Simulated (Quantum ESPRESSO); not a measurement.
# AlGaN2 ([0001] superlattice of 3 + 3 bilayers, cell built by hand): band edges, effective masses and transport, part 5 of 7

Aim: where do the bands of AlGaN2 ([0001] superlattice of 3 + 3 bilayers, cell built by hand) have their extrema, how heavy are electrons and holes, and what Seebeck coefficient follows?

Quantum ESPRESSO 7.5; DFT PBEsol, scalar-relativistic, plane waves, GBRV ultrasoft pseudopotentials.

So far, gap on the ground-state mesh (eV): step 2 (a first look on a coarse mesh) 2.63; step 3 (relaxing the structure) 2.57. The relaxed cell has a = 3.148, c = 15.273 Å (conventional setting).

The structure was built from a prototype and need not be the compound's stable phase.

**6. Bands along a path**

Eigenvalues along a path through the zone show the dispersion between the points of the mesh.

A path through the symmetry points, for the eye.

File bands.in:

```
&control
  verbosity = 'high'
   calculation = 'bands'
   prefix = 'x'
   outdir = './tmp'
   pseudo_dir = './pseudo'
/
&system
  nbnd = 66
   ibrav = 0
   nat = 12
   ntyp = 3
   ecutwfc = 45.0
   ecutrho = 270.0
   occupations = 'fixed'
/
&electrons
  diago_full_acc = .true.
  diago_thr_init = 1.0d-9
   conv_thr = 1.0d-12
   mixing_beta = 0.7
   electron_maxstep = 100
/
ATOMIC_SPECIES
 Ga     69.7230  Ga.upf
 Al     26.9815  Al.upf
 N      14.0070  N.upf
CELL_PARAMETERS angstrom
     3.147658776    0.000000000    0.000000000
    -1.573829388    2.725952463    0.000000000
     0.000000000    0.000000000   15.273368011
ATOMIC_POSITIONS crystal
 Ga     0.333333333   0.666666667  -0.004385353
 Ga     0.666666667   0.333333333   0.166131537
 Ga     0.333333333   0.666666667   0.336929930
 Al     0.666666667   0.333333333   0.503253490
 Al     0.333333333   0.666666667   0.665886182
 Al     0.666666667   0.333333333   0.828293115
 N      0.333333333   0.666666667   0.123793206
 N      0.666666667   0.333333333   0.294358840
 N      0.333333333   0.666666667   0.465510708
 N      0.666666667   0.333333333   0.627535432
 N      0.333333333   0.666666667   0.790095267
 N      0.666666667   0.333333333   0.952597647
K_POINTS crystal
 75
   0.000000000  0.000000000  0.000000000 1
   0.062500000  0.000000000  0.000000000 1
   0.125000000  0.000000000  0.000000000 1
   0.187500000  0.000000000  0.000000000 1
   0.250000000  0.000000000  0.000000000 1
   0.312500000  0.000000000  0.000000000 1
   0.375000000  0.000000000  0.000000000 1
   0.437500000  0.000000000  0.000000000 1
      [... 67 more points cut here ...]
```

On the command line:

```sh
$ OMP_NUM_THREADS=1 mpirun -n 4 pw.x -nk 4 -in bands.in > bands.out
```

Output:

```text
[banner, memory and clock lines left out]
Program PWSCF v.7.5

     Atomic positions and unit cell read from directory:
     ./tmp/x.save/

     Message from routine setup:
     using ibrav=0 with symmetry is DISCOURAGED, use correct ibrav instead

     G-vector sticks info

     bravais-lattice index     =            0
     lattice parameter (alat)  =       5.9482  a.u.
     unit-cell volume          =     884.3768 (a.u.)^3
     number of atoms/cell      =           12
     number of atomic types    =            3
     number of electrons       =        96.00
     number of Kohn-Sham states=           66
     kinetic-energy cutoff     =      45.0000  Ry
     charge density cutoff     =     270.0000  Ry
     Exchange-correlation= SLA  PW   PSX  PSC
                           (   1   4  10   8   0   0   0)

     celldm(1)=   5.948213  celldm(2)=   0.000000  celldm(3)=   0.000000
     celldm(4)=   0.000000  celldm(5)=   0.000000  celldm(6)=   0.000000

     crystal axes: (cart. coord. in units of alat)
               a(1) = (   1.000000   0.000000   0.000000 )
               a(2) = (  -0.500000   0.866025   0.000000 )
               a(3) = (   0.000000   0.000000   4.852295 )

     reciprocal axes: (cart. coord. in units 2 pi/alat)
               b(1) = (  1.000000  0.577350 -0.000000 )
               b(2) = (  0.000000  1.154701  0.000000 )
               b(3) = (  0.000000 -0.000000  0.206088 )

     PseudoPot. # 1 for Ga read from file:
     ./pseudo/Ga.upf
     Pseudo is Ultrasoft + core correction, Zval = 19.0
     Using radial grid of  871 points,  6 beta functions with:
                l(1) =   0
                l(2) =   0
                l(3) =   1
                l(4) =   1
                l(5) =   2
                l(6) =   2
     Q(r) pseudized with  8 coefficients,  rinner =    1.250   1.250   1.250
                                                       1.250   1.250

     PseudoPot. # 2 for Al read from file:
     ./pseudo/Al.upf
     Pseudo is Ultrasoft + core correction, Zval =  3.0
     Using radial grid of  893 points,  3 beta functions with:
                l(1) =   0
                l(2) =   1
                l(3) =   2
     Q(r) pseudized with  8 coefficients,  rinner =    0.900   0.900   0.900
                                                       0.900   0.900

     PseudoPot. # 3 for N  read from file:
     ./pseudo/N.upf
     Pseudo is Ultrasoft + core correction, Zval =  5.0
     Using radial grid of  729 points,  4 beta functions with:
                l(1) =   0
                l(2) =   0
                l(3) =   1
                l(4) =   1
     Q(r) pseudized with  8 coefficients,  rinner =    0.900   0.900   0.900

     atomic species   valence    mass     pseudopotential
     Ga               19.00    69.72300     Ga( 1.00)
     Al                3.00    26.98150     Al( 1.00)
     N                 5.00    14.00700     N ( 1.00)

      6 Sym. Ops. (no inversion) found

   Cartesian axes

     site n.     atom                  positions (alat units)
         1        Ga     tau(   1) = (  -0.0000000   0.5773503  -0.0212790  )
         2        Ga     tau(   2) = (   0.5000000   0.2886751   0.8061192  )
         3        Ga     tau(   3) = (  -0.0000000   0.5773503   1.6348833  )
         4        Al     tau(   4) = (   0.5000000   0.2886751   2.4419342  )
         5        Al     tau(   5) = (  -0.0000000   0.5773503   3.2310760  )
         6        Al     tau(   6) = (   0.5000000   0.2886751   4.0191223  )
         7        N      tau(   7) = (  -0.0000000   0.5773503   0.6006811  )
         8        N      tau(   8) = (   0.5000000   0.2886751   1.4283158  )
         9        N      tau(   9) = (  -0.0000000   0.5773503   2.2587951  )
        10        N      tau(  10) = (   0.5000000   0.2886751   3.0449869  )
        11        N      tau(  11) = (  -0.0000000   0.5773503   3.8337751  )
        12        N      tau(  12) = (   0.5000000   0.2886751   4.6222845  )

   Crystallographic axes

     site n.     atom                  positions (cryst. coord.)
         1        Ga     tau(   1) = (  0.3333333  0.6666667 -0.0043854  )
         2        Ga     tau(   2) = (  0.6666667  0.3333333  0.1661315  )
         3        Ga     tau(   3) = (  0.3333333  0.6666667  0.3369299  )
         4        Al     tau(   4) = (  0.6666667  0.3333333  0.5032535  )
         5        Al     tau(   5) = (  0.3333333  0.6666667  0.6658862  )
         6        Al     tau(   6) = (  0.6666667  0.3333333  0.8282931  )
         7        N      tau(   7) = (  0.3333333  0.6666667  0.1237932  )
         8        N      tau(   8) = (  0.6666667  0.3333333  0.2943588  )
         9        N      tau(   9) = (  0.3333333  0.6666667  0.4655107  )
        10        N      tau(  10) = (  0.6666667  0.3333333  0.6275354  )
        11        N      tau(  11) = (  0.3333333  0.6666667  0.7900953  )
        12        N      tau(  12) = (  0.6666667  0.3333333  0.9525976  )

     number of k points=    75
                       cart. coord. in units 2pi/alat
        k(    1) = (   0.0000000   0.0000000   0.0000000), wk =   0.0266667
        k(    2) = (   0.0625000   0.0360844   0.0000000), wk =   0.0266667
        k(    3) = (   0.1250000   0.0721688   0.0000000), wk =   0.0266667
        k(    4) = (   0.1875000   0.1082532   0.0000000), wk =   0.0266667
        k(    5) = (   0.2500000   0.1443376   0.0000000), wk =   0.0266667
        k(    6) = (   0.3125000   0.1804220   0.0000000), wk =   0.0266667
        [...]

                       cryst. coord.
        k(    1) = (   0.0000000   0.0000000   0.0000000), wk =   0.0266667
        k(    2) = (   0.0625000   0.0000000   0.0000000), wk =   0.0266667
        k(    3) = (   0.1250000   0.0000000   0.0000000), wk =   0.0266667
        k(    4) = (   0.1875000   0.0000000   0.0000000), wk =   0.0266667
        k(    5) = (   0.2500000   0.0000000   0.0000000), wk =   0.0266667
        k(    6) = (   0.3125000   0.0000000   0.0000000), wk =   0.0266667
        [...]

     Dense  grid:    66247 G-vectors     FFT dimensions: (  32,  32, 160)

     Smooth grid:    36063 G-vectors     FFT dimensions: (  25,  25, 125)

     Dynamical RAM for                 wfc:       4.54 MB

     Dynamical RAM for     wfc (w. buffer):       4.54 MB

     Dynamical RAM for           str. fact:       3.03 MB

     Dynamical RAM for           local pot:       0.00 MB

     Dynamical RAM for          nlocal pot:       8.87 MB

     Dynamical RAM for                qrad:       3.96 MB

     Dynamical RAM for          rho,v,vnew:       6.78 MB

     Dynamical RAM for           G-vectors:       4.07 MB

     Dynamical RAM for          h,s,v(r/c):       0.80 MB

     Dynamical RAM for          <psi|beta>:       0.13 MB

     Dynamical RAM for                 psi:       9.08 MB

     Dynamical RAM for                hpsi:       9.08 MB

     Dynamical RAM for                spsi:       9.08 MB

     Dynamical RAM for      wfcinit/wfcrot:       9.18 MB

     Dynamical RAM for           addusdens:      49.28 MB

     The potential is recalculated from file :
     ./tmp/x.save/charge-density

     Starting wfcs are   72 randomized atomic wfcs

     Band Structure Calculation
     Davidson diagonalization with overlap

     Computing kpt #:     1  of    19 on this pool

     Computing kpt #:     2  of    19 on this pool

     Computing kpt #:     3  of    19 on this pool

     Computing kpt #:     4  of    19 on this pool

     Computing kpt #:     5  of    19 on this pool

     Computing kpt #:     6  of    19 on this pool

     Computing kpt #:     7  of    19 on this pool

     Computing kpt #:     8  of    19 on this pool

     Computing kpt #:     9  of    19 on this pool

     Computing kpt #:    10  of    19 on this pool

     Computing kpt #:    11  of    19 on this pool

     Computing kpt #:    12  of    19 on this pool

     Computing kpt #:    13  of    19 on this pool

     Computing kpt #:    14  of    19 on this pool

     Computing kpt #:    15  of    19 on this pool

     Computing kpt #:    16  of    19 on this pool

     Computing kpt #:    17  of    19 on this pool

     Computing kpt #:    18  of    19 on this pool

     Computing kpt #:    19  of    19 on this pool

     ethr =  1.00E-09,  avg # of iterations = 35.5

     End of band structure calculation

          k = 0.0000 0.0000 0.0000 (  4537 PWs)   bands (ev):

   -83.3167 -83.3111 -83.3111 -83.1932 -83.1867 -83.1867 -83.0835 -83.0804
   -83.0804  -6.7442  -6.3306  -6.2342  -5.8590  -5.4518  -4.6910  -4.2025
    -4.2025  -4.0785  -4.0785  -4.0081  -3.9551  -3.9551  -3.9109  -3.9109
    -3.7738  -3.7738  -3.6599  -3.6599  -3.6056  -2.8813   2.2826   3.9058
     4.0114   6.8649   6.8995   7.7811   7.7811   8.0511   8.0511   8.3097
     8.3097   8.5463   8.5463   8.8881   8.8881   8.9968   9.2349   9.2349
    11.8015  13.3192  13.5718  13.9714  14.6726  14.9808  17.9931  18.0039
    18.6688  18.9947  19.0881  19.3935  19.3935  19.4301  19.4301  19.5230
    19.5230  20.3036

          k = 0.0625 0.0361 0.0000 (  4519 PWs)   bands (ev):

   -83.3166 -83.3111 -83.3110 -83.1931 -83.1867 -83.1867 -83.0834 -83.0804
   -83.0803  -6.7023  -6.2942  -6.1931  -5.8383  -5.4217  -4.6630  -4.1954
    -4.1948  -4.0759  -4.0706  -4.0029  -3.9478  -3.9471  -3.9114  -3.9082
    -3.7853  -3.7741  -3.6699  -3.6599  -3.5696  -2.8519   2.3403   3.9354
     4.0421   6.7963   6.8273   7.5559   7.7185   7.8760   8.0025   8.1092
     8.2672   8.2950   8.4892   8.6815   8.8314   8.9290   8.9932   9.1911
    12.0888  13.4986  13.7574  14.2056  14.8578  15.1771  17.8331  17.8545
    18.4977  18.6578  18.7379  19.1302  19.3652  19.5186  19.5358  19.5760
    19.6476  20.3246

          k = 0.1250 0.0722 0.0000 (  4531 PWs)   bands (ev):

[...]
19.9875  20.2535

          k = 0.1875 0.1083 0.0000 (  4527 PWs)   bands (ev):

[...]
20.3073  20.4095

     [... levels at further points cut ...]
          k = 0.3333 0.5774 0.0000 (  4440 PWs)   bands (ev):

   -83.3165 -83.3117 -83.3116 -83.1930 -83.1873 -83.1872 -83.0833 -83.0810
   -83.0809  -5.7552  -5.6366  -5.3439  -4.7831  -4.1227  -4.0169  -3.9760
    -3.9292  -3.9231  -3.8994  -3.8808  -3.8359  -3.8175  -3.7785  -3.7404
    -3.7154  -3.6972  -3.2645  -2.0983  -2.0277  -1.9715   3.1148   3.3137
     3.4148   3.8161   4.0393   4.3209   4.3619   4.4473   4.7385   5.5333
     5.5519   6.2032   6.2852   6.3689   7.3716   7.3923   7.5681   7.5841
    13.8878  15.2079  15.2732  15.8830  15.9589  16.4453  16.6453  16.8661
    16.9222  17.5192  18.0089  18.0834  18.3409  18.5968  18.8598  19.9926
    20.1217  20.1419

     XML data file, pseudopotentials, collected wavefunctions
```

Wall time 2.8 min (4 MPI ranks of Arm Neoverse N1, shared host); peak memory 0.11 GiB; 11 min of CPU time.

Electronic bands along the path, in eV, zero at the Fermi or highest occupied level of the dense run; v1 is the highest filled band, c1 the lowest empty one:

| point | v4 | v3 | v2 | v1 | c1 | c2 | c3 | c4 |
| --- | --- | --- | --- | --- | --- | --- | --- | --- |
| Γ | -0.35 | -0.24 | 0.00 | 0.00 | 2.57 | 4.08 | 4.34 | 4.74 |
| halfway | -1.17 | -1.01 | -0.81 | -0.56 | 4.48 | 4.94 | 5.36 | 6.12 |
| M | -1.58 | -1.57 | -1.55 | -1.06 | 4.09 | 4.14 | 4.96 | 5.07 |
| halfway | -2.20 | -1.98 | -1.47 | -1.45 | 4.86 | 4.98 | 5.30 | 6.09 |
| K | -1.86 | -1.84 | -1.67 | -1.65 | 4.65 | 5.97 | 6.04 | 6.65 |
| halfway | -1.18 | -1.16 | -1.14 | -0.96 | 5.02 | 5.42 | 5.93 | 6.37 |
| Γ | -0.35 | -0.24 | 0.00 | 0.00 | 2.57 | 4.08 | 4.34 | 4.74 |
| halfway | -0.34 | -0.34 | 0.00 | 0.00 | 2.70 | 3.80 | 4.51 | 4.78 |
| A | -0.34 | -0.34 | 0.00 | 0.00 | 2.87 | 3.56 | 4.57 | 4.84 |
| halfway | -0.94 | -0.91 | -0.81 | -0.58 | 4.44 | 5.02 | 5.57 | 5.63 |
| L | -1.93 | -1.77 | -1.30 | -1.13 | 4.30 | 4.45 | 4.54 | 4.98 |
| halfway | -1.96 | -1.93 | -1.55 | -1.48 | 4.86 | 5.27 | 5.30 | 5.50 |
| H | -2.50 | -2.46 | -1.43 | -1.36 | 4.89 | 5.24 | 6.46 | 6.60 |
| halfway | -1.45 | -1.19 | -1.00 | -0.88 | 5.01 | 5.52 | 5.95 | 6.04 |
| A | -0.34 | -0.34 | 0.00 | 0.00 | 2.87 | 3.56 | 4.57 | 4.84 |
| jump to L | -1.93 | -1.77 | -1.30 | -1.13 | 4.30 | 4.45 | 4.54 | 4.98 |
| halfway | -1.72 | -1.63 | -1.39 | -1.09 | 4.17 | 4.25 | 4.80 | 5.04 |
| M | -1.58 | -1.57 | -1.55 | -1.06 | 4.09 | 4.14 | 4.96 | 5.07 |
| jump to H | -2.50 | -2.46 | -1.43 | -1.36 | 4.89 | 5.24 | 6.46 | 6.60 |
| halfway | -2.14 | -2.12 | -1.51 | -1.46 | 4.74 | 5.53 | 6.50 | 6.54 |
| K | -1.86 | -1.84 | -1.67 | -1.65 | 4.65 | 5.97 | 6.04 | 6.65 |

The path shows a direct gap of 2.57 eV (valence top at Γ, conduction bottom at Γ).

(Part 5 of 7 ends here.)

[Launcher and loader lines and one remark on files are left out of these logs.]

[Logs are printed without paths, hosts, clocks, repeated set-up lines and the standing remarks that a program may print on its own settings, such as how far it seeks lower states.]

[Hosts, paths, dates, database ids (printed as entryN), source tags and the programs' standing remarks are cut or masked in the printed files.]
